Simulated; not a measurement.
# Photoemission of amorphous Ge, part 4 of 6

Aim: make a small model of amorphous Ge and see how disorder spreads its core levels and valence spectrum.

DFT, PBEsol, plane-wave PAW, default files, scalar-relativistic.

So far. Step 4 (Dynamics at 1210 K): Beyond half the shortest lattice vector, 4.5 Å, g(r) counts periodic images.

### 5. Dynamics at 300 K

A short run with the thermostat set to 300 K, starting from rest and too brief to equilibrate, lets it settle further; the cutoff and mesh are cut down, since only a plausible structure is wanted.

input.yaml

```yaml
crystal:
  lattice:
    - [8.9779155195, 0.0, 0.0]
    - [0.0, 8.9779155195, 0.0]
    - [0.0, 0.0, 8.9779155195]
  atoms:
    - { symbol: Ge, position: [0.2872106264, 0.3719780226, 0.7583977498] }
    - { symbol: Ge, position: [0.0713137737, 0.5736424954, 0.7619897215] }
    - { symbol: Ge, position: [0.1875914565, 0.0661332067, 0.2361530689] }
    - { symbol: Ge, position: [0.6949227376, 0.5493122402, 0.0405496047] }
    - { symbol: Ge, position: [0.5240941139, 0.6421900023, 0.3339717426] }
    - { symbol: Ge, position: [0.6882614473, 1.1155298175, 0.6203553399] }
    - { symbol: Ge, position: [0.7974388827, 0.3205191596, 0.2809136554] }
    - { symbol: Ge, position: [0.4513479259, 0.9477761549, 0.3619944446] }
    - { symbol: Ge, position: [0.7543621525, 0.2248440743, 0.0182676763] }
    - { symbol: Ge, position: [0.1983983853, 0.8271185653, 0.7351565705] }
    - { symbol: Ge, position: [0.7521445274, 0.82006351, 0.5147666352] }
    - { symbol: Ge, position: [0.5210246919, 0.5128460031, 0.7052519132] }
    - { symbol: Ge, position: [0.7592784036, 0.6782079835, 0.7508804445] }
    - { symbol: Ge, position: [0.4652173126, 0.3709661046, 0.2213600103] }
    - { symbol: Ge, position: [0.4965769689, 0.8145830626, 0.6693470883] }
    - { symbol: Ge, position: [0.1224202945, 0.0539470414, 0.5125342147] }
    - { symbol: Ge, position: [0.0130376856, 0.4390136423, 0.3504317703] }
    - { symbol: Ge, position: [0.542646043, 1.1006945891, 0.1612604294] }
    - { symbol: Ge, position: [0.054433959, 0.3391744485, -0.0291503709] }
    - { symbol: Ge, position: [0.7825232241, 0.3417880938, 0.751340452] }
    - { symbol: Ge, position: [0.932148022, -0.0338201283, 0.0491696597] }
    - { symbol: Ge, position: [0.6846062525, 0.8250418341, 0.0239432016] }
    - { symbol: Ge, position: [0.8813326252, 0.9348829603, 0.7740337963] }
    - { symbol: Ge, position: [1.0107685357, 0.3001337675, 0.6413909507] }
    - { symbol: Ge, position: [0.6035441928, 0.3417674839, 0.4821808324] }
    - { symbol: Ge, position: [0.3951033722, 0.1506667088, 0.5976871958] }
    - { symbol: Ge, position: [0.7972850381, 1.0463698972, 0.3439393855] }
    - { symbol: Ge, position: [1.1217734819, 1.0847775534, 0.8393120187] }
    - { symbol: Ge, position: [0.7923001326, 0.6796595041, 0.2729328243] }
    - { symbol: Ge, position: [0.1816405782, 0.3238313827, 0.222243509] }
kpoints:
  mp_grid: { grid: [1, 1, 1] }
scf:
  occupations: { method: fermi_dirac, width: 0.1 }
  n_extra_bands: 21
hamiltonian:
  xc: pbesol
  pseudopotentials: { kind: paw }
output:
  forces: true
basis:
  ecutwfc: 320
md:
  timestep: 2.5
  n_steps: 80
  ensemble: nvt_langevin
  temperature: 300
  seed: 0
```

Started as:

```console
> dft run input.yaml --threads 4 --pin off --max-ram 20480MiB --backend cpu --events-out ev --progress --plain --runs-dir out
```

Numbers of over 12 decimals in the logs are rounded to 6 here.

What it wrote:

```text
[...]
Crystal: 30 atoms, lattice volume = 723.647 Å³
Basis set: ecut = 320 eV, 9435 PW (Γ), exchange–correlation on 108×108×108 points (8 copies of the dense FFT grid, shifted against one another)
Bands: 231, of which v1, the nominal top of the filled ones, is band 210 counted from 1 (209 counted from 0)
Symmetry: 1 space group operations
k-points: 1
[...]
SCF iter   1: F=—  HF=-127595.118848 eV  |F-HF|=—  |Δ(HF+E_count)|=         —  Δρ=7.58e-3  dr2=1.36e0  ethr=1.77e-3  ⟨swp⟩=6.0  Hψ=824  notcnv=0
[...]
SCF iter  11: F=-127594.713314 eV  HF=-127594.713314 eV  |F-HF|=2.74e-9  |Δ(HF+E_count)|=   4.86e-9  Δρ=5.88e-7  dr2=5.38e-9  ethr=7.14e-12  ⟨swp⟩=4.0  Hψ=710  notcnv=0
SCF 1 converged in 11 iterations: F = -127594.713314 eV  dr2 = 5.38e-9
[...]
md step     0: t =     0.00 fs  T =     0.0 K  F+E_penalty+E_count = -127594.71331440 eV  E_kin = 0.000000 eV  (11 SCF iters)
[...]
SCF iter   5: F=-127594.737029 eV  HF=-127594.737029 eV  |F-HF|=1.92e-8  |Δ(HF+E_count)|=   4.12e-8  Δρ=1.20e-6  dr2=2.59e-8  ethr=7.14e-12  ⟨swp⟩=3.0  Hψ=758  notcnv=0
SCF 2 converged in 5 iterations: F = -127594.737029 eV  dr2 = 2.59e-8
md step     1: t =     2.50 fs  T =    21.4 K  F+E_penalty+E_count = -127594.73702857 eV  E_kin = 0.082900 eV  (5 SCF iters)
[...]
SCF iter   7: F=-127594.809309 eV  HF=-127594.809309 eV  |F-HF|=3.90e-9  |Δ(HF+E_count)|=   6.58e-9  Δρ=5.64e-7  dr2=5.26e-9  ethr=7.14e-12  ⟨swp⟩=4.0  Hψ=709  notcnv=0
SCF 3 converged in 7 iterations: F = -127594.809309 eV  dr2 = 5.26e-9
md step     2: t =     5.00 fs  T =    58.6 K  F+E_penalty+E_count = -127594.80930949 eV  E_kin = 0.227192 eV  (7 SCF iters)
[... from here on, the SCF cycles and remarks between the steps are left out ...]
md step     3: t =     7.50 fs  T =   107.5 K  F+E_penalty+E_count = -127594.92977014 eV  E_kin = 0.416746 eV  (7 SCF iters)
md step     4: t =    10.00 fs  T =   162.6 K  F+E_penalty+E_count = -127595.09146042 eV  E_kin = 0.630595 eV  (7 SCF iters)
md step     5: t =    12.50 fs  T =   217.0 K  F+E_penalty+E_count = -127595.27969440 eV  E_kin = 0.841676 eV  (5 SCF iters)
md step     6: t =    15.00 fs  T =   297.7 K  F+E_penalty+E_count = -127595.48432360 eV  E_kin = 1.154386 eV  (5 SCF iters)
md step     7: t =    17.50 fs  T =   327.3 K  F+E_penalty+E_count = -127595.68623195 eV  E_kin = 1.269063 eV  (5 SCF iters)
md step     8: t =    20.00 fs  T =   376.1 K  F+E_penalty+E_count = -127595.87506835 eV  E_kin = 1.458325 eV  (5 SCF iters)
md step     9: t =    22.50 fs  T =   411.7 K  F+E_penalty+E_count = -127596.05019234 eV  E_kin = 1.596314 eV  (5 SCF iters)
md step    10: t =    25.00 fs  T =   491.2 K  F+E_penalty+E_count = -127596.20971587 eV  E_kin = 1.904864 eV  (8 SCF iters)
md step    11: t =    27.50 fs  T =   521.6 K  F+E_penalty+E_count = -127596.35021769 eV  E_kin = 2.022494 eV  (5 SCF iters)
md step    12: t =    30.00 fs  T =   546.4 K  F+E_penalty+E_count = -127596.46604404 eV  E_kin = 2.118836 eV  (5 SCF iters)
md step    13: t =    32.50 fs  T =   552.2 K  F+E_penalty+E_count = -127596.55789934 eV  E_kin = 2.141349 eV  (5 SCF iters)
md step    14: t =    35.00 fs  T =   561.9 K  F+E_penalty+E_count = -127596.63033770 eV  E_kin = 2.179047 eV  (5 SCF iters)
md step    15: t =    37.50 fs  T =   580.7 K  F+E_penalty+E_count = -127596.68595454 eV  E_kin = 2.251796 eV  (5 SCF iters)
md step    16: t =    40.00 fs  T =   580.0 K  F+E_penalty+E_count = -127596.72677460 eV  E_kin = 2.249246 eV  (5 SCF iters)
md step    17: t =    42.50 fs  T =   553.7 K  F+E_penalty+E_count = -127596.75528179 eV  E_kin = 2.147081 eV  (5 SCF iters)
md step    18: t =    45.00 fs  T =   552.4 K  F+E_penalty+E_count = -127596.77419878 eV  E_kin = 2.142042 eV  (5 SCF iters)
md step    19: t =    47.50 fs  T =   552.9 K  F+E_penalty+E_count = -127596.78776405 eV  E_kin = 2.144004 eV  (6 SCF iters)
md step    20: t =    50.00 fs  T =   520.3 K  F+E_penalty+E_count = -127596.79659149 eV  E_kin = 2.017464 eV  (7 SCF iters)
md step    21: t =    52.50 fs  T =   516.9 K  F+E_penalty+E_count = -127596.80551509 eV  E_kin = 2.004350 eV  (5 SCF iters)
md step    22: t =    55.00 fs  T =   512.5 K  F+E_penalty+E_count = -127596.81663494 eV  E_kin = 1.987529 eV  (5 SCF iters)
md step    23: t =    57.50 fs  T =   498.0 K  F+E_penalty+E_count = -127596.82636852 eV  E_kin = 1.931319 eV  (5 SCF iters)
md step    24: t =    60.00 fs  T =   454.2 K  F+E_penalty+E_count = -127596.83858798 eV  E_kin = 1.761330 eV  (5 SCF iters)
md step    25: t =    62.50 fs  T =   437.6 K  F+E_penalty+E_count = -127596.85766610 eV  E_kin = 1.696806 eV  (5 SCF iters)
md step    26: t =    65.00 fs  T =   414.1 K  F+E_penalty+E_count = -127596.88289865 eV  E_kin = 1.605728 eV  (5 SCF iters)
md step    27: t =    67.50 fs  T =   396.9 K  F+E_penalty+E_count = -127596.91479377 eV  E_kin = 1.539175 eV  (5 SCF iters)
md step    28: t =    70.00 fs  T =   393.2 K  F+E_penalty+E_count = -127596.95463595 eV  E_kin = 1.524908 eV  (5 SCF iters)
md step    29: t =    72.50 fs  T =   397.5 K  F+E_penalty+E_count = -127597.00470380 eV  E_kin = 1.541558 eV  (5 SCF iters)
md step    30: t =    75.00 fs  T =   370.6 K  F+E_penalty+E_count = -127597.06292005 eV  E_kin = 1.437044 eV  (7 SCF iters)
md step    31: t =    77.50 fs  T =   390.4 K  F+E_penalty+E_count = -127597.12805838 eV  E_kin = 1.513965 eV  (5 SCF iters)
md step    32: t =    80.00 fs  T =   360.8 K  F+E_penalty+E_count = -127597.19639760 eV  E_kin = 1.399218 eV  (5 SCF iters)
md step    33: t =    82.50 fs  T =   369.4 K  F+E_penalty+E_count = -127597.26553992 eV  E_kin = 1.432643 eV  (5 SCF iters)
md step    34: t =    85.00 fs  T =   378.2 K  F+E_penalty+E_count = -127597.33583328 eV  E_kin = 1.466707 eV  (5 SCF iters)
md step    35: t =    87.50 fs  T =   408.7 K  F+E_penalty+E_count = -127597.40575278 eV  E_kin = 1.584681 eV  (5 SCF iters)
md step    36: t =    90.00 fs  T =   448.9 K  F+E_penalty+E_count = -127597.47492367 eV  E_kin = 1.740739 eV  (5 SCF iters)
md step    37: t =    92.50 fs  T =   420.0 K  F+E_penalty+E_count = -127597.54036787 eV  E_kin = 1.628859 eV  (5 SCF iters)
md step    38: t =    95.00 fs  T =   421.8 K  F+E_penalty+E_count = -127597.59950795 eV  E_kin = 1.635609 eV  (5 SCF iters)
md step    39: t =    97.50 fs  T =   421.4 K  F+E_penalty+E_count = -127597.65237681 eV  E_kin = 1.633972 eV  (5 SCF iters)
[...]
md step    69: t =   172.50 fs  T =   374.1 K  F+E_penalty+E_count = -127598.40147920 eV  E_kin = 1.450801 eV  (5 SCF iters)
md step    70: t =   175.00 fs  T =   376.6 K  F+E_penalty+E_count = -127598.41182567 eV  E_kin = 1.460230 eV  (7 SCF iters)
md step    71: t =   177.50 fs  T =   375.7 K  F+E_penalty+E_count = -127598.42042570 eV  E_kin = 1.456893 eV  (5 SCF iters)
md step    72: t =   180.00 fs  T =   367.4 K  F+E_penalty+E_count = -127598.43047775 eV  E_kin = 1.424653 eV  (5 SCF iters)
md step    73: t =   182.50 fs  T =   372.8 K  F+E_penalty+E_count = -127598.44301835 eV  E_kin = 1.445498 eV  (5 SCF iters)
md step    74: t =   185.00 fs  T =   369.8 K  F+E_penalty+E_count = -127598.45423814 eV  E_kin = 1.434084 eV  (5 SCF iters)
md step    75: t =   187.50 fs  T =   373.1 K  F+E_penalty+E_count = -127598.46414853 eV  E_kin = 1.446744 eV  (5 SCF iters)
md step    76: t =   190.00 fs  T =   360.6 K  F+E_penalty+E_count = -127598.47288781 eV  E_kin = 1.398226 eV  (6 SCF iters)
md step    77: t =   192.50 fs  T =   372.8 K  F+E_penalty+E_count = -127598.47655633 eV  E_kin = 1.445664 eV  (5 SCF iters)
md step    78: t =   195.00 fs  T =   376.8 K  F+E_penalty+E_count = -127598.47431607 eV  E_kin = 1.460984 eV  (5 SCF iters)
md step    79: t =   197.50 fs  T =   382.2 K  F+E_penalty+E_count = -127598.46637978 eV  E_kin = 1.482284 eV  (5 SCF iters)
[...]
SCF iter   7: F=-127598.450802 eV  HF=-127598.450802 eV  |F-HF|=1.46e-9  |Δ(HF+E_count)|=   2.94e-8  Δρ=1.52e-6  dr2=2.36e-8  ethr=7.14e-12  ⟨swp⟩=4.0  Hψ=716  notcnv=0
SCF 81 converged in 7 iterations: F = -127598.450802 eV  dr2 = 2.36e-8
md step    80: t =   200.00 fs  T =   369.0 K  F+E_penalty+E_count = -127598.45080158 eV  E_kin = 1.430943 eV  (7 SCF iters)
SCF converged after 7 iterations
Free energy (F): -127598.450802 eV
[...]
Internal energy: -127598.311246 eV  (E = F + TS)
E sigma→0 (E₀):  -127598.381024 eV
Entropy (-TS):   -0.139556 eV (-4.652 meV/atom)
Fermi energy:    7.281520 eV
[...]
--- Forces (eV/Å), atoms counted from 1 ---
  atom   1  Ge     0.24757711     0.04538489    -0.30230321
  atom   2  Ge    -0.39712662     0.34563175     0.15016287
  atom   3  Ge    -0.41621309     0.29221685     0.56717919
  atom   4  Ge     0.06167021     0.22671115     0.42684289
  atom   5  Ge    -0.43615644    -0.81403938    -0.12521507
  atom   6  Ge     0.72018451     0.10818266     0.06631869
  atom   7  Ge    -0.03985860    -0.18719313     0.53596860
  atom   8  Ge     0.42514509     0.57280324     0.21311895
  atom   9  Ge     0.90043663    -0.10837338    -0.15142132
  atom  10  Ge    -0.53994365     0.35518810     0.15163113
  atom  11  Ge    -0.23991211    -0.21851872    -0.32023606
  atom  12  Ge    -0.09267184     0.41933449    -0.07390326
  atom  13  Ge    -0.12522258    -0.37418269     0.05151434
  atom  14  Ge     0.42105128     0.18511947    -0.68018525
  atom  15  Ge    -0.03239494    -0.42369533    -0.22762590
  atom  16  Ge     0.04922651    -0.19994730    -0.48640318
  atom  17  Ge     0.37832900    -0.61422590    -0.66614888
  atom  18  Ge     0.24080810     0.01453309     0.24323552
  atom  19  Ge    -0.60909758     0.17580209    -0.35552208
  atom  20  Ge    -0.12217975    -0.84618546    -0.00693403
  atom  21  Ge    -0.30521267    -0.00045590    -0.17175186
  atom  22  Ge    -0.07901232     0.32115888     0.02610942
  atom  23  Ge     0.38567201     0.30133618     0.17244781
  atom  24  Ge    -0.90088926     0.59517928    -0.43026939
  atom  25  Ge     0.37313027    -0.33935595     0.04066236
  atom  26  Ge    -0.05374410     0.23844672     0.11355609
  atom  27  Ge    -0.33116722     0.29368328    -0.33493942
  atom  28  Ge     0.53274430    -0.53560769     0.61730784
  atom  29  Ge     0.49510049    -0.06034856     0.09944061
  atom  30  Ge    -0.51027954     0.23141252     0.85736684
  max |Σ_I F_I| component: 6.82e-6 eV/Å
--- MD trajectory: 80 steps, t = 0.0 → 200.0 fs ---
  final state: T = 369.0 K   F+E_penalty+E_count = -127598.45080158 eV   E_kin = 1.430943 eV
```

The job ended after 3.3 min (4 threads of Arm Neoverse V1, shared host; peak memory 0.68 GiB).

Rows from the run:

| time (fs) | T (K) | potential (meV/atom) |
| --- | --- | --- |
| 0.0 | 0 | 0.0 |
| 12.5 | 217 | -18.9 |
| 27.5 | 522 | -54.6 |
| 40.0 | 580 | -67.1 |
| 52.5 | 517 | -69.7 |
| 67.5 | 397 | -73.4 |
| 80.0 | 361 | -82.8 |
| 92.5 | 420 | -94.2 |
| 107.5 | 456 | -102.2 |
| 120.0 | 410 | -104.6 |
| 132.5 | 388 | -106.6 |
| 147.5 | 396 | -111.6 |
| 160.0 | 402 | -119.3 |
| 172.5 | 374 | -122.9 |
| 187.5 | 373 | -125.0 |
| 200.0 | 369 | -124.6 |

Mean square displacement at the end: Ge 0.18 Å².

Positions (Å) and forces (eV/Å) at 200.0 fs:

```xyz
30
Lattice="8.978 0.000 0.000 0.000 8.978 0.000 0.000 0.000 8.978" Properties=species:S:1:pos:R:3:forces:R:3 pbc="T T T"
Ge    2.615    3.337    6.151    0.248    0.045   -0.302
Ge    0.767    4.851    6.585   -0.397    0.346    0.150
Ge    1.849    0.377    2.104   -0.416    0.292    0.567
Ge    6.182    4.618    0.528    0.062    0.227    0.427
Ge    5.066    6.380    2.737   -0.436   -0.814   -0.125
Ge    5.888    9.617    5.843    0.720    0.108    0.066
Ge    7.118    2.972    2.448   -0.040   -0.187    0.536
Ge    4.161    8.657    2.985    0.425    0.573    0.213
Ge    7.138    2.281   -0.059    0.900   -0.108   -0.151
Ge    1.562    7.441    6.332   -0.540    0.355    0.152
Ge    7.122    7.164    4.629   -0.240   -0.219   -0.320
Ge    4.756    4.839    5.936   -0.093    0.419   -0.074
Ge    7.034    6.041    6.879   -0.125   -0.374    0.052
Ge    4.117    3.536    1.962    0.421    0.185   -0.680
Ge    4.308    7.547    5.787   -0.032   -0.424   -0.228
Ge    0.903    0.233    4.519    0.049   -0.200   -0.486
Ge   -0.032    4.225    3.555    0.378   -0.614   -0.666
Ge    5.321   10.076    1.322    0.241    0.015    0.243
Ge    0.721    2.999   -0.213   -0.609    0.176   -0.356
Ge    6.495    3.074    6.516   -0.122   -0.846   -0.007
Ge    8.507   -0.245    1.175   -0.305    0.000   -0.172
Ge    6.229    7.533    0.227   -0.079    0.321    0.026
Ge    8.083    8.394    7.063    0.386    0.301    0.172
Ge    8.914    2.559    5.693   -0.901    0.595   -0.430
Ge    5.156    3.168    4.140    0.373   -0.339    0.041
Ge    3.429    1.180    5.046   -0.054    0.238    0.114
Ge    7.405    9.479    3.426   -0.331    0.294   -0.335
Ge   10.305   10.143    7.099    0.533   -0.536    0.617
Ge    7.520    6.314    2.181    0.495   -0.060    0.099
Ge    1.660    2.925    2.022   -0.510    0.231    0.857
```

From the last frames. Table of pair distribution g(r), Ge–Ge by r; read off at these points:

r (Å), pair distribution g(r), Ge–Ge and a bar:
```
     0.04       0.00 
     0.26       0.00 
     0.41       0.00 
     0.64       0.00 
     0.86       0.00 
     1.09       0.00 
     1.24       0.00 
     1.46       0.00 
     1.69       0.00 
     1.91       0.00 
     2.06       0.00 
     2.29       0.00 
     2.51       2.53 #################
     2.59       4.46 ##############################
     2.66       2.41 ################
     2.89       1.74 ############
     3.11       0.64 ####
     3.34       0.23 ##
     3.49       0.68 #####
     3.71       1.27 #########
     3.94       1.38 #########
     4.09       0.97 #######
     4.31       0.87 ######
     4.46       1.18 ########
     4.54       0.86 ######
     4.76       0.87 ######
     4.91       0.80 #####
     5.14       1.22 ########
     5.29       1.25 ########
     5.36       1.04 #######
     5.59       0.99 #######
     5.74       0.72 #####
     5.96       1.18 ########
```

Beyond half the shortest lattice vector, 4.5 Å, g(r) counts periodic images.

This step gave:

```yaml
free_energy: -127598.4508 eV
energy_at_zero_smearing: -127598.3810 eV
smearing_term_ts: 0.1396 eV
fermi_energy: 7.282 eV
gap_by_band_count: 0.4847 eV
```

(Continued in part 5 of 6.)

[Logs are printed without paths, hosts, clocks, repeated set-up lines and the standing remarks that a program may print on its own settings, such as how far it seeks lower states.]

[Hosts, paths, dates, database ids (printed as entryN), source tags and the programs' standing remarks are cut or masked in the printed files.]

[Maps of the electrostatic potential energy from the program leave out the sawtooth potential of an applied field or a dipole correction, so their vacuum need not be flat; work functions include it.]
